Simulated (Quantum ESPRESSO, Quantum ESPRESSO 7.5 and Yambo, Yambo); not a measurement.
## Excitons of GeH (chair-type functionalised monolayer) on ever denser meshes

How far does the k mesh set the exciton binding of GeH (chair-type functionalised monolayer)?

Program: Quantum ESPRESSO 7.5 and Yambo 5.3.0. Level of theory: PBE and many-body steps on it, plane waves. Results are calculated unless marked as measured.

## 1. The structure

The cell holds 4 atoms: 2 Ge and 2 H. Cell: a = 4.071 Å, b = 4.071 Å, c = 17.000 Å, α = 90.0°, β = 90.0°, γ = 120.0°. Vacuum lies along c.

The structure was relaxed with PBE. The runs that relaxed it are not among those shown.

## 2. Empty states on the mesh, 6×6×1 mesh, 92 bands

This step: Quantum ESPRESSO 7.5; DFT, PBE, plane waves, norm-conserving pseudopotentials.

The sums over transitions need many empty states on a uniform mesh; this step solves for them.

The input, pw.in:

```
&control
  calculation = 'nscf'
  prefix = 'x'
  outdir = 'o'
  pseudo_dir = 'pseudo'
/
&system
  ibrav = 0
  nat = 4
  ntyp = 2
  ecutwfc = 116.0
  nbnd = 92
  force_symmorphic = .true.
/
&electrons
  conv_thr = 1e-9
  electron_maxstep = 80
  diago_full_acc = .true.
  diago_thr_init = 5e-6
/
ATOMIC_SPECIES
  Ge 72.63 Ge.upf
  H 1.008 H.upf
CELL_PARAMETERS angstrom
  4.0708848537 0.0000000001 0.0000000000
  -2.0354424269 3.5254896992 0.0000000000
  0.0000000000 0.0000000000 17.0000000000
ATOMIC_POSITIONS crystal
  Ge 0.3333333333 0.6666666667 0.5216105840
  Ge 0.6666666667 0.3333333333 0.4783894160
  H 0.3333333333 0.6666666667 0.6128565588
  H 0.6666666667 0.3333333333 0.3871434412
K_POINTS automatic
  6 6 1 0 0 0
```

Launch:

```console
> OMP_NUM_THREADS=1 mpirun -n 8 pw.x -nk 4 -in pw.in > pw.out
```

The log of the run:

```text
Program PWSCF v.7.5 starts

     This program is part of the open-source Quantum ESPRESSO suite
     for quantum simulation of materials; please cite
         "P. Giannozzi et al., J. Phys.:Condens. Matter 21 395502 (2009);
         "P. Giannozzi et al., J. Phys.:Condens. Matter 29 465901 (2017);
         "P. Giannozzi et al., J. Chem. Phys. 152 154105 (2020);
     in publications or presentations arising from this work. More details at

     Atomic positions and unit cell read from directory:
     o/x.save/

     Message from routine setup:
[...]
-165.0921-165.0911-112.2402-112.2383-112.2327-112.2306-112.1930-112.1927
[...]
20.2642  20.3884  20.7876  21.0256  21.2860  21.4056  21.4343  21.9127
    22.0525  22.2533  22.3111  22.4107  22.6276  22.6701  23.5140  23.7287
    23.8135  24.2506  24.5446  24.9983

          k = 0.0000-0.5774 0.0000 ( 34740 PWs)   bands (ev):

     [... further k-points ...]

     highest occupied, lowest unoccupied level (ev):    -2.0911   -1.0819

     XML data file, pseudopotentials, collected wavefunctions

=------------------------------------------------------------------------------=
   JOB DONE.
=------------------------------------------------------------------------------=
```

Wall time 34 s (8 MPI ranks of Arm Neoverse V2, shared host); peak memory 1.7 GiB; 4.2 min of CPU time.

This step gave:

- gap: 1.009 eV
- k of the valence top: 0, 0, 0
- k of the conduction bottom: 0, 0, 0
- least direct gap: 1.009 eV
- k points computed: 7
- lowest point of the top converged band, above the valence top: 25.96 eV

On this mesh the gap is 1.009 eV.

The density comes from a self-consistent run that is not shown.

## 3. Conversion and set-up

This step: Yambo 5.3.0; conversion and set-up on PBE, plane waves, norm-conserving pseudopotentials.

The states are converted to the many-body program's format and the q mesh is built.

Launch:

```console
> (cd o/x.save; p2y > p2y.log; mv SAVE ../..); yambo > setup.log
```

The log of the run:

```text
 Yambo, version 5.3.0

 [02] CORE Variables Setup
 =========================

  [02.01] Unit cells
  ==================

  Cell kind             :  HCP
  Atoms in the cell     :  Ge  H
  number of Ge atoms    :  2
  number of H  atoms    :  2

  List of atomic masses
  Mass of Ge    :  72.63000
  Mass of H     :  1.008000

  List of atomic coordinates    : [cc]
  Ge1       : -0.44763E-09   4.4415       16.757      order 1
  Ge2       :   3.84643   2.22074  15.36842  order 2
  H1       : -0.44763E-09   4.4415       19.688      order 3
[...]
BZ  Q-points                                      :   36

 K/Q-points units:
 rlu = crystal or reduced units; cc = cartesian coordinates; iku = interal k-units

 Q [1]          [rlu]:  0.000000  0.000000  0.000000
 Q [2]          [rlu]: -0.10271E-16  0.16667       0.0000
 Q [3]          [rlu]: -0.20543E-16  0.33333       0.0000
 Q [4]          [rlu]:  0.30814E-16 -0.50000       0.0000
 Q [5]          [rlu]:  0.166667  0.166667  0.000000
 Q [6]          [rlu]:  0.166667  0.333333  0.000000
 Q [7]          [rlu]:  0.333333  0.333333  0.000000

  [03.01] X indexes
  =================

   [03.01.01] Sigma indexes
   ========================

 [06] Game Over & Game summary
```

## 4. Screening and self-energy, 6×6×1 mesh, 92 bands, screening to 88.4 eV

G0W0 replaces the xc potential by the self-energy, built once from these orbitals. Only a window of levels is corrected, while the sums run over the empty bands that the input names.

This step: G0W0 on PBE, plane waves, norm-conserving pseudopotentials.

The input, gw1.in:

```
HF_and_locXC
gw0
dyson
ppa
em1d
rim_cut
rim_w
RandQpts= 3000000
RandGvec= 100 RL
CUTGeo= "slab z"
RandGvecW= 9 RL
EXXRLvcs= 116 Ry
VXCRLvcs= 464 Ry
Chimod= "HARTREE"
% BndsRnXp
 1 | 92 |
%
NGsBlkXp= 6.5 Ry
% LongDrXp
 1 | 1 | 0 |
%
% GbndRnge
 1 | 92 |
%
DysSolver= "n"
ExtendOut
PPAPntXp= 27.21138 eV
% QPkrange
 1 | 1 | 22 | 25 |
%
```

Launch:

```console
> OMP_NUM_THREADS=2 mpirun -n 4 yambo -F gw1.in -J gw1 -C gw1 > gw1.log
```

The log of the run:

```text
 Yambo, version 5.3.0

 [02] CORE Variables Setup
 =========================

  [... cell, symmetries and grids as in the set-up ...]

  [02.05] Energies & Occupations
  ==============================

  [X] === General ===
  [X] Electronic Temperature                        :  0.000000  0.000000 [eV K]
  [X] Bosonic    Temperature                        :  0.000000  0.000000 [eV K]
  [X] Finite Temperature mode                       : no
  [X] El. density                                   :  0.18854E+24 [cm-3]
[...]
Sc bands terminator                              : no
  Sx RL components                                 :   34749

  QP @ state[ 1 ] K range                          :  1  1
  QP @ state[ 1 ] b range                          :  22  25
  GF energies kind                                 : Perdew, Burke & Ernzerhof(X)+Perdew, Burke & Ernzerhof(C)
  GF WF`s kind                                     : Perdew, Burke & Ernzerhof(X)+Perdew, Burke & Ernzerhof(C)
  Xs energies kind                                 : Perdew, Burke & Ernzerhof(X)+Perdew, Burke & Ernzerhof(C)
  Xs WF`s kind                                     : Perdew, Burke & Ernzerhof(X)+Perdew, Burke & Ernzerhof(C)

 [14] Game Over & Game summary
```

Numbers from this step:

- G0W0 gap on the points computed: 2.126 eV
- starting gap on the mesh: 1.009 eV
- k of the valence top: 0, 0, 0
- k of the conduction bottom: 0, 0, 0
- least direct G0W0 gap on the computed points: 2.126 eV

The gap on the mesh goes from 1.01 eV to 2.13 eV, a correction of +1.12 eV.

The gap opens by 1.117 eV; the next steps shift the empty bands rigidly by 1.117 eV.

## 5. Empty states on the mesh, 6×6×1 mesh, 52 bands

This step: Quantum ESPRESSO 7.5; DFT, PBE, plane waves, norm-conserving pseudopotentials.

pw.in, as its differences from that of step 2:

```diff
@@ -11,3 +11,3 @@
   ecutwfc = 116.0
-  nbnd = 92
+  nbnd = 52
   force_symmorphic = .true.
```

Launch:

```console
> OMP_NUM_THREADS=1 mpirun -n 8 pw.x -nk 4 -in pw.in > pw.out
```

The log of the run:

```text
[banner, memory and clock lines left out]
Program PWSCF v.7.5 starts

     Atomic positions and unit cell read from directory:
     o/x.save/

     Message from routine setup:
     using ibrav=0 with symmetry is DISCOURAGED, use correct ibrav instead

     bravais-lattice index     =            0
     lattice parameter (alat)  =       7.6929  a.u.
     unit-cell volume          =    1646.4699 (a.u.)^3
     number of atoms/cell      =            4
     number of atomic types    =            2
     number of electrons       =        46.00
[...]
13.0685  13.2165  13.3070  13.4410

          k =-0.0000 0.3849 0.0000 ( 34745 PWs)   bands (ev):

  -165.0921-165.0911-112.2402-112.2383-112.2327-112.2306-112.1930-112.1927
[...]
6.6607   7.3185   7.6047   7.7483   8.4162   8.8259   9.1534   9.5629
     9.6277  10.3631  11.0334  11.4812  11.7001  12.0099  12.1654  12.4941
    12.7561  13.0935  13.2484  13.6210

          k = 0.0000-0.5774 0.0000 ( 34740 PWs)   bands (ev):

     [... further k-points ...]

     highest occupied, lowest unoccupied level (ev):    -2.0911   -1.0819

     XML data file, pseudopotentials, collected wavefunctions
```

Elapsed: 17 s, on 8 MPI ranks; peak memory 1.3 GiB.

Numbers from this step:

```
gap                                                           : 1.009 eV
k of the valence top                                          : 0, 0, 0
k of the conduction bottom                                    : 0, 0, 0
least direct gap                                              : 1.009 eV
k points computed                                             : 7
lowest point of the top converged band, above the valence top : 15.19 eV
```

On this mesh the gap is 1.009 eV.

## 6. Conversion and set-up

This step: Yambo 5.3.0; conversion and set-up on PBE, plane waves, norm-conserving pseudopotentials.

Launch:

```console
> (cd o/x.save; p2y > p2y.log; mv SAVE ../..); yambo > setup.log
```

The log of the run:

```text
 Yambo, version 5.3.0

 [02] CORE Variables Setup
 =========================

  [02.01] Unit cells
  ==================

  Cell kind             :  HCP
  Atoms in the cell     :  Ge  H
  number of Ge atoms    :  2
  number of H  atoms    :  2

  List of atomic masses
  Mass of Ge    :  72.63000
  Mass of H     :  1.008000

  List of atomic coordinates    : [cc]
  Ge1       : -0.44763E-09   4.4415       16.757      order 1
  Ge2       :   3.84643   2.22074  15.36842  order 2
  H1       : -0.44763E-09   4.4415       19.688      order 3
[...]
BZ  Q-points                                      :   36

 K/Q-points units:
 rlu = crystal or reduced units; cc = cartesian coordinates; iku = interal k-units

 Q [1]          [rlu]:  0.000000  0.000000  0.000000
 Q [2]          [rlu]: -0.10271E-16  0.16667       0.0000
 Q [3]          [rlu]: -0.20543E-16  0.33333       0.0000
 Q [4]          [rlu]:  0.30814E-16 -0.50000       0.0000
 Q [5]          [rlu]:  0.166667  0.166667  0.000000
 Q [6]          [rlu]:  0.166667  0.333333  0.000000
 Q [7]          [rlu]:  0.333333  0.333333  0.000000

  [03.01] X indexes
  =================

   [03.01.01] Sigma indexes
   ========================

 [06] Game Over & Game summary
```

[end of part 1 of 5]

[Paths, hosts, dates, memory and timing lines, banners, echoed tables and standing remarks are left out of the program output.]

[Logs are printed without paths, hosts, clocks, repeated set-up lines and the standing remarks that a program may print on its own settings, such as how far it seeks lower states.]

[Runs of the session that timed out or met a known fault of the program may be left out.]

[Hosts, paths, dates, database ids (printed as entryN), source tags and the programs' standing remarks are cut or masked in the printed files.]
